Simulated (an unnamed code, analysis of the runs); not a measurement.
**linear Hf chain: one bond drawn out**

Wanted: the passage from contact to tunnelling in a linear Hf chain.

Program: the unnamed code. Level of theory: DFT PBE, plane waves, PAW; relaxation of a chain's period, in the first sound run; inputs show where later runs differ. Results are calculated unless marked as measured.

This is a report of a sequence of runs, with most program output left out.

### 1. The structure

The cell holds 1 atom: 1 Hf. Cell: a = 7.500 Å, b = 7.500 Å, c = 3.255 Å, α = 90.0°, β = 90.0°, γ = 90.0°. Vacuum lies along a and b. The structure's axis is c.

As a file:

```cif
data_structure
_symmetry_space_group_name_H-M 'P 1'
_symmetry_Int_Tables_number 1
_cell_length_a 7.5000
_cell_length_b 7.5000
_cell_length_c 3.2550
_cell_angle_alpha 90.000
_cell_angle_beta 90.000
_cell_angle_gamma 90.000
_cell_volume 183.09
loop_
_atom_site_label
_atom_site_type_symbol
_atom_site_fract_x
_atom_site_fract_y
_atom_site_fract_z
_atom_site_occupancy
Hf1 Hf 0.50000 0.50000 0.00000 1
```

### 2. The relaxed wire

Band widths follow the bond lengths, so the chain is relaxed first. The atoms and the third cell vector are free; the box across stays fixed as vacuum. Moments are seeded so that a magnetic state can form if it lies lower. A Fermi-Dirac smearing is set since the result may be a metal. The pressure printed is a third of the stress's trace over the whole box, vacuum included; only the stress along the axis is relaxed.

File input.yaml:

```yaml
crystal:
  lattice:
    - [7.5, 0.0, 0.0]
    - [0.0, 7.5, 0.0]
    - [0.0, 0.0, 3.255]
  atoms:
    - { symbol: Hf, position: [0.5, 0.5, 0.0], spin: 1.0 }
magnetization:
  spin_polarized: true
kpoints:
  mp_grid: { grid: [1, 1, 25] }
scf:
  occupations: { method: fermi_dirac, width: 0.05 }
hamiltonian:
  xc: pbe
relax:
  cell: { fix: [a, b, alpha, beta, gamma] }
  max_steps: 60
```

The run is started by

```bash
$ dft run input.yaml --threads 4 --pin off --max-ram 8192MiB --backend cpu --events-out ev --progress --plain --runs-dir out
```

The job ended after 20 s (4 threads of Arm Neoverse V2, shared host; peak memory 0.47 GiB).

Relaxation path:

```
step  energy less that of the first step (eV)  largest force component (eV/Å)  pressure (GPa)  volume (Å³)
   1                                   0.0000                          0.0000           -1.20       183.09
   2                                  -0.1424                          0.0000           -0.91       174.23
   3                                  -0.3906                          0.0000           -1.54       165.31
   4                                  -0.5873                          0.0000           -1.16       156.38
   5                                  -0.6731                          0.0000           -0.37       147.45
   6                                  -0.6745                          0.0000           -0.23       146.11
   7                                  -0.6745                          0.0000           -0.25       146.26
  8*                                  -0.6737                          0.0000           -0.25       146.26
```

Relaxation steps marked * repeat the geometry before them on a plane-wave basis chosen anew for their cell, so energy and pressure can jump there.

| cell as run | before | after | change |
| --- | --- | --- | --- |
| c (Å) | 3.255 | 2.600 | -20.1 % |

The relaxed structure:

```
Hf
1.0
     7.50000    0.00000    0.00000
     0.00000    7.50000    0.00000
     0.00000    0.00000    2.60024
Hf
1
Cartesian
  3.7500 3.7500 0.0000
```

Numbers from this step:

- energy at zero smearing: -15717.1660 eV
- total moment: 0.1685 μB
- absolute moment: 0.1694 μB
- cell length along the wire: 2.600 Å

The cell's length comes to 2.600 Å with an absolute moment of 0.17 μB a cell. That is -20 % against the start, more than a small adjustment.

The cell shrank by 20.1 % in its periodic edges.

### 3. The wire at its relaxed period

This step: DFT PBE, plane waves, PAW; channels and complex bands of a perfect chain (unnamed code).

At the relaxed period the Bloch states of the perfect chain are found at each energy: those that move forward count the open channels, and those that decay describe how a disturbance dies away inside the wire itself. An energy step of 0.035 eV is under the 0.039 eV that the program asks for its thermal average at 300 K.

input.yaml, the sections that differ from step 2:

```yaml
crystal:
  lattice:
    - [7.5, 0.0, 0.0]
    - [0.0, 7.5, 0.0]
    - [0.0, 0.0, 2.600242519]
  atoms:
    - { symbol: Hf, position: [0.5, 0.5, 0.0], spin: 0.17 }
kpoints:
  mp_grid: { grid: [1, 1, 31] }
output:
  transmission:
    e_range: [-2, 2]
    de: 0.035
    kmesh: [1, 1]
    reduced_basis: true
    leads: [[0, 0]]
# magnetization, scf, hamiltonian: as in step 2
# relax: removed
```

It took 31 s on 4 threads; peak memory 0.55 GiB.

This step gave:

| Quantity | Value |
| --- | --- |
| energy at zero smearing | -15717.1676 eV |
| total moment | 0.2151 μB |
| absolute moment | 0.2161 μB |
| channels at the energy nearest the Fermi level, spin up | 5 |
| channels at the energy nearest the Fermi level, spin down | 4 |
| conductance of the lead as this run defines it | 4.487 G₀ |
| band gap | 0 eV |

Open channels of the lead against energy, zero at the Fermi level:

```csv
energy (eV),spin up,spin down
-2.000,1,1
-1.895,1,1
-1.790,1,1
-1.685,1,1
-1.615,1,1
-1.510,1,1
-1.405,3,1
-1.300,3,3
-1.195,3,3
-1.090,3,3
-0.985,4,3
-0.915,4,4
-0.810,4,4
-0.705,4,4
-0.600,4,4
-0.495,4,4
-0.390,4,4
-0.285,4,4
-0.215,4,4
-0.110,4,4
-0.005,5,4
0.100,5,4
0.205,6,5
0.310,6,6
0.415,6,6
0.485,6,6
0.590,6,6
0.695,6,6
0.800,6,6
0.905,6,6
1.010,6,6
1.115,4,6
1.185,4,6
1.290,4,4
1.395,4,4
1.500,4,4
1.605,3,4
1.710,3,3
1.815,3,3
1.885,3,3
```

Spin up; the slowest values at each energy, most degenerate partners merged, listed up to 1.5 1/Å. The Im kz of the slowest decaying states by energy, zero at the Fermi level:

```
energy (eV)  decay 1 (Å⁻¹)  decay 2 (Å⁻¹)  decay 3 (Å⁻¹)  decay 4 (Å⁻¹)
     -2.000          0.320          0.386          0.792          0.846
     -1.790          0.253          0.335          0.750          0.806
     -1.615          0.178          0.288          0.713          0.772
     -1.405          0.223          0.665          0.728          0.995
     -1.195          0.133          0.613          0.680          0.964
     -0.985          0.555          0.628          0.932           1.05
     -0.810          0.500          0.580          0.904           1.03
     -0.600          0.424          0.515          0.869           1.00
     -0.390          0.328          0.439          0.832          0.976
     -0.215          0.215          0.362          0.800          0.952
     -0.005          0.235          0.758          0.922           1.14
      0.205          0.712          0.891           1.11           1.25
      0.415          0.660          0.859           1.09           1.23
      0.590          0.611          0.832           1.06           1.21
      0.800          0.538          0.797           1.03           1.18
      1.010          0.431          0.761           1.01           1.16
      1.185          0.267          0.729          0.981           1.14
      1.395          0.327          0.689          0.950           1.11
      1.605         0.0631          0.352          0.647          0.918
      1.815          0.106          0.363          0.601          0.884
```

Spin down; the slowest values at each energy, most degenerate partners merged, listed up to 1.5 1/Å. Im kz of the slowest decaying states against energy, zero at the Fermi level:

```csv
energy (eV),decay 1 (Å⁻¹),decay 2 (Å⁻¹),decay 3 (Å⁻¹),decay 4 (Å⁻¹)
-2.0000,0.341,0.415,0.832,0.856
-1.7550,0.269,0.358,0.787,0.811
-1.5100,0.165,0.293,0.737,0.763
-1.2650,0.214,0.684,0.710,0.990
-0.9850,0.0536,0.616,0.643,0.949
-0.7400,0.548,0.577,0.910,1.03
-0.4950,0.469,0.500,0.870,0.997
-0.2500,0.370,0.407,0.827,0.964
-0.0050,0.228,0.280,0.780,0.930
0.2400,0.729,0.894,1.12,1.25
0.4850,0.671,0.857,1.09,1.23
0.7650,0.592,0.812,1.05,1.20
1.0100,0.498,0.770,1.02,1.17
1.2550,0.231,0.726,0.985,1.14
1.5000,0.324,0.679,0.949,1.11
1.7450,0.0473,0.352,0.629,0.911
```

By hand: the program gives 6.1811 × 10^14 S/m² over the cell's cross-section of 56.25 Å² = 5.625 × 10^-19 m², so one cell conducts 3.477 × 10^-4 S. Divided by G0 = 2e²/h = 7.748 × 10^-5 S this is 4.49 G0, a resistance of 2.88 kΩ.

At the computed energy nearest the Fermi level there are 5 spin-up and 4 spin-down channels, and the thermal average gives 4.49 G₀.

### 4. The open system, stretch of the bond -0.2 Å

This step: DFT PBE, plane waves, PAW; transmission of a junction in a chain (unnamed code).

System of this step: linear Hf chain. The cell holds 12 atoms: 12 Hf. Cell: a = 7.500 Å, b = 7.500 Å, c = 31.003 Å, α = 90.0°, β = 90.0°, γ = 90.0°. Vacuum lies along a and b. The structure's axis is c.

The cell is now read as a scatterer between two semi-infinite leads, named by two sites one period apart. The scattering states in its self-consistent potential are matched to the leads' states at each energy. One point across is taken, as for a wire in vacuum.

File input.yaml:

```yaml
crystal:
  lattice:
    - [7.5, 0.0, 0.0]
    - [0.0, 7.5, 0.0]
    - [0.0, 0.0, 31.0029102285]
  atoms:
    - { symbol: Hf, position: [0.5, 0.5, 0.0], spin: 0.17 }
    - { symbol: Hf, position: [0.5, 0.5, 0.083870917], spin: 0.17 }
    - { symbol: Hf, position: [0.5, 0.5, 0.167741835], spin: 0.17 }
    - { symbol: Hf, position: [0.5, 0.5, 0.251612752], spin: 0.17 }
    - { symbol: Hf, position: [0.5, 0.5, 0.335483669], spin: 0.17 }
    - { symbol: Hf, position: [0.5, 0.5, 0.419354586], spin: 0.17 }
    - { symbol: Hf, position: [0.5, 0.5, 0.496774496], spin: 0.17 }
    - { symbol: Hf, position: [0.5, 0.5, 0.580645414], spin: 0.17 }
    - { symbol: Hf, position: [0.5, 0.5, 0.664516331], spin: 0.17 }
    - { symbol: Hf, position: [0.5, 0.5, 0.748387248], spin: 0.17 }
    - { symbol: Hf, position: [0.5, 0.5, 0.832258165], spin: 0.17 }
    - { symbol: Hf, position: [0.5, 0.5, 0.916129083], spin: 0.17 }
magnetization:
  spin_polarized: true
kpoints:
  mp_grid: { grid: [1, 1, 4] }
scf:
  occupations: { method: fermi_dirac, width: 0.05 }
hamiltonian:
  xc: pbe
output:
  transmission:
    e_range: [-2, 2]
    de: 0.035
    kmesh: [1, 1]
    reduced_basis: true
    leads: [[11, 0]]
  dos: { projected: true, e_range: [-4, 3] }
  write_potential: true
  write_density: true
  volumetric_format: npy
```

It took 4 min on 4 threads; peak memory 5.6 GiB; 15 min of CPU time.

Numbers from this step:

| Quantity | Value |
| --- | --- |
| energy at zero smearing | -188605.8808 eV |
| total moment | 2.215 μB |
| absolute moment | 2.239 μB |
| transmission at the energy nearest the Fermi level, spin up | 4.408 |
| transmission at the energy nearest the Fermi level, spin down | 3.830 |
| step of the lead's Hamiltonian | 22.5 meV |
| conductance of the lead as this run defines it | 4.469 G₀ |
| conductance of the junction | 4.105 G₀ |

Transmission against energy, zero at the Fermi level:

```csv
energy (eV),spin up,spin down
-2.000,0.998,1.000
-1.790,1.000,0.999
-1.615,0.997,0.998
-1.405,1.49,0.998
-1.195,2.58,2.53
-0.985,3.30,2.00
-0.810,3.62,3.63
-0.600,3.78,3.70
-0.390,3.84,3.70
-0.215,3.82,3.74
-0.005,4.41,3.83
0.205,5.58,5.55
0.275,5.64,5.87
0.415,5.69,5.78
0.590,5.77,5.72
0.625,5.78,5.71
0.800,5.70,5.66
1.010,5.55,5.72
1.185,3.56,5.72
1.395,3.41,3.52
1.605,2.59,3.17
1.815,2.49,2.63
```

Open channels of the lead against energy, zero at the Fermi level:

```
energy (eV)  spin up  spin down
      -2.00        1          1
      -1.90        1          1
      -1.79        1          1
      -1.69        1          1
      -1.58        1          1
      -1.48        1          1
      -1.37        3          1
      -1.23        3          3
      -1.12        3          3
      -1.02        4          3
      -0.92        4          4
      -0.81        4          4
      -0.70        4          4
      -0.60        4          4
      -0.49        4          4
      -0.39        4          4
      -0.28        4          4
      -0.18        4          4
      -0.07        4          4
      -0.01        5          4
       0.07        5          4
       0.17        6          5
       0.28        6          6
       0.38        6          6
       0.48        6          6
       0.59        6          6
       0.69        6          6
       0.80        6          6
       0.91        6          6
       1.01        6          6
       1.11        4          6
       1.22        4          6
       1.36        4          4
       1.47        4          4
       1.57        3          4
       1.68        3          3
       1.78        3          3
       1.89        3          3
       1.99        3          3
```

Projected DOS an atom over height of the atomic layer and energy from the Fermi level. Layers: Hf Hf Hf Hf Hf Hf Hf Hf Hf Hf Hf Hf (hydrogen named only where alone); broadened by a Gaussian of 0.15 eV, since few k-points sample the long cell.

Ten even steps from '_' (0.28 states/eV) to '@' (3.82 states/eV), each cell a mean:
```
==----==::::==----======
****++**++++**++********
##**####****####**######
######%%****%%##########
@@@@%%@@%%%%@@%%@@@@@@@@
%%@@%%%%####%%%%@@%%%%%%
==++==++====++==++==++++
==----==::::==----==----
==--====::::====--======
++++**========**++++++++
++**++==++++==++**++++++
====--==****==--========
........----........____
________________________
________________________
________________________
________________________
________________________
________________________
________________________
........____........____
......________..........
```
Columns: height of the atomic layer (Å) from 2.60 to 31.0; rows upwards: energy from the Fermi level (eV) from -3.98 to 1.47.

By hand: the program gives 5.6542 × 10^14 S/m² over the cell's cross-section of 56.25 Å² = 5.625 × 10^-19 m², so one cell conducts 3.180 × 10^-4 S. Divided by G0 = 2e²/h = 7.748 × 10^-5 S this is 4.10 G0, a resistance of 3.14 kΩ.

The conductance is 4.10 G₀, with 5 spin-up and 4 spin-down channels open in the lead. The lead's Hamiltonian steps by 22.5 meV, which the program lets pass, though it counts in the error estimate.

### 5. Transmission between the leads, stretch of the bond 0.3 Å

The bond is now opened by 0.3 Å, the other bonds kept.

The cell differs from the one that the last finished run ended in (c 31.003 → 31.503 Å).

input.yaml, the sections that differ from step 4:

```yaml
crystal:
  lattice:
    - [7.5, 0.0, 0.0]
    - [0.0, 7.5, 0.0]
    - [0.0, 0.0, 31.5029102285]
  atoms:
    - { symbol: Hf, position: [0.5, 0.5, 0.0], spin: 0.17 }
    - { symbol: Hf, position: [0.5, 0.5, 0.082539756], spin: 0.17 }
    - { symbol: Hf, position: [0.5, 0.5, 0.165079512], spin: 0.17 }
    - { symbol: Hf, position: [0.5, 0.5, 0.247619268], spin: 0.17 }
    - { symbol: Hf, position: [0.5, 0.5, 0.330159023], spin: 0.17 }
    - { symbol: Hf, position: [0.5, 0.5, 0.412698779], spin: 0.17 }
    - { symbol: Hf, position: [0.5, 0.5, 0.504761465], spin: 0.17 }
    - { symbol: Hf, position: [0.5, 0.5, 0.587301221], spin: 0.17 }
    - { symbol: Hf, position: [0.5, 0.5, 0.669840977], spin: 0.17 }
    - { symbol: Hf, position: [0.5, 0.5, 0.752380732], spin: 0.17 }
    - { symbol: Hf, position: [0.5, 0.5, 0.834920488], spin: 0.17 }
    - { symbol: Hf, position: [0.5, 0.5, 0.917460244], spin: 0.17 }
# magnetization, kpoints, scf, hamiltonian, output: as in step 4
```

Run time: 4.2 min. Hardware: 4 threads; peak memory 5.7 GiB; 16 min of CPU time.

Numbers from this step:

* energy at zero smearing: -188605.8820 eV
* total moment: 1.961 μB
* absolute moment: 2.005 μB
* transmission at the energy nearest the Fermi level, spin up: 4.106
* transmission at the energy nearest the Fermi level, spin down: 3.629
* step of the lead's Hamiltonian: 29.9 meV
* conductance of the lead as this run defines it: 4.432 G₀
* conductance of the junction: 3.869 G₀

The transmission by energy, zero at the Fermi level:

```csv
energy (eV),spin up,spin down
-2.000,1.000,1.000
-1.790,0.997,0.999
-1.615,0.990,0.997
-1.405,0.986,0.998
-1.195,2.06,2.12
-0.985,2.90,2.26
-0.810,3.15,3.19
-0.600,3.48,3.40
-0.390,3.65,3.39
-0.215,3.62,3.45
-0.040,4.49,3.60
-0.005,4.11,3.63
0.205,5.17,5.19
0.240,5.24,5.66
0.415,5.39,5.52
0.590,5.51,5.39
0.800,5.25,5.25
1.010,4.96,5.27
1.185,3.04,5.00
1.395,2.82,2.90
1.605,2.17,2.58
1.815,2.00,2.13
```

Projected DOS an atom over height of the atomic layer and energy from the Fermi level. Layers: Hf Hf Hf Hf Hf Hf Hf Hf Hf Hf Hf Hf (hydrogen named only where alone); broadened by a Gaussian of 0.15 eV, since few k-points sample the long cell.

Ten even steps from '_' (0.30 states/eV) to '@' (4.30 states/eV), each cell a mean:
```
--::--::::----::::--::--
==++++++==****==++++++==
********++####++********
##++##**++%%%%++**##++##
%%%%##%%##@@@@##%%##%%%%
##%%##%%##%%%%##%%##%%##
========--++++--========
--::--::::====::::--::--
----==::========::==----
========++====++========
++====++++----++++====++
--======--....--======--
________________________
________________________
________________________
________________________
________________________
________________________
________________________
________________________
______..________..______
......____________......
```
Columns: height of the atomic layer (Å) from 2.6e-9 to 28.9 (not evenly spaced); rows upwards: energy from the Fermi level (eV) from -3.98 to 1.47.

The conductance is 3.87 G₀, with 5 spin-up and 4 spin-down channels open in the lead. The conductance is 0.94 times that of the last run that gave one. The lead's Hamiltonian steps by 29.9 meV, which the program calls too much for a lead. The largest term of the program's error estimate is 8 %.

### 6. Landauer integrals

This step: Landauer integrals over the computed T(E), interpolated linearly between its energies (analysis of the runs above).

Conductance and thermopower are moments of T(E) over the thermal window; sliding the window along E stands for a gate that leaves T(E) rigid.

Numbers from this step:

| Property | Result |
| --- | --- |
| conductance at 300 K, interpolated from T(E) | 3.910 G₀ |
| thermopower at 300 K | -3.602 μV/K |
| Lorenz number over L0 | 1.000 |
| spin polarisation of the transmission | 6.254 % |

T(E) held rigid; rough near sharp steps of T(E). The conductance at 300 K by shift of the leads' level:

shift of the leads' level (eV), conductance at 300 K (G₀) and a bar from the least value:
```
     -1.6       0.99 
     -1.4       1.14 #
     -1.2       2.03 #######
     -1.0       2.54 ##########
     -0.8       3.18 ###############
     -0.6       3.44 ################
     -0.4       3.52 #################
     -0.2       3.54 #################
      0.0       3.91 ####################
      0.2       5.11 ############################
      0.4       5.46 ##############################
      0.6       5.44 ##############################
      0.8       5.25 #############################
      1.0       5.08 ###########################
      1.2       3.59 #################
      1.4       2.84 ############
      1.6       2.38 #########
```

T(E) held rigid; rough near sharp steps of T(E). Thermopower at 300 K against shift of the leads' level:

shift of the leads' level (eV), thermopower at 300 K (μV/K) and a bar from the least value:
```
     -1.6        0.1 ################
     -1.4      -21.2 
     -1.2      -12.7 ######
     -1.0       -9.5 #########
     -0.8       -5.0 ############
     -0.6       -1.5 ##############
     -0.4       -0.4 ###############
     -0.2       -0.5 ###############
      0.0       -3.6 #############
      0.2       -9.4 #########
      0.4       -0.3 ###############
      0.6        0.8 ################
      0.8        1.5 #################
      1.0        2.6 ##################
      1.2       19.6 ##############################
      1.4        4.4 ###################
      1.6        7.4 #####################
```

The two levels move by half the bias each and T(E) is held rigid. Current from the zero-bias T(E) against bias:

```
bias (V)  current from the zero-bias T(E) (μA)
   0.000                                     0
   0.100                                  30.3
   0.200                                  60.5
   0.300                                  91.6
   0.400                                   124
   0.500                                   158
   0.600                                   193
   0.700                                   228
   0.800                                   263
   0.900                                   297
   1.000                                   332
   1.100                                   367
   1.200                                   401
   1.300                                   435
   1.400                                   469
   1.500                                   503
   1.600                                   536
   1.700                                   568
   1.800                                   600
   1.900                                   630
   2.000                                   660
```

By hand, Mott's formula: S = −(π²k²T/3e) d ln T/dE, and π²k²T/3e = 7.33 μV/K × eV at 300 K. The computed T is 7.10 at -0.075 eV and 7.97 at +0.065 eV (both spins added), so d ln T/dE ≈ 0.825 per eV and S ≈ -6.05 μV/K, against -3.60 from the integrals.

The thermopower is -3.60 μV/K. The Lorenz ratio is 1.00, where the Wiedemann-Franz law gives 1. Moving the level by up to 0.1 eV either way gives -12 to -3.6 μV/K.

(Continued in part 2 of 3.)

[Logs are printed without paths, hosts, clocks, repeated set-up lines and the standing remarks that a program may print on its own settings, such as how far it seeks lower states.]

[Hosts, paths, dates, database ids (printed as entryN), source tags and the programs' standing remarks are cut or masked in the printed files.]
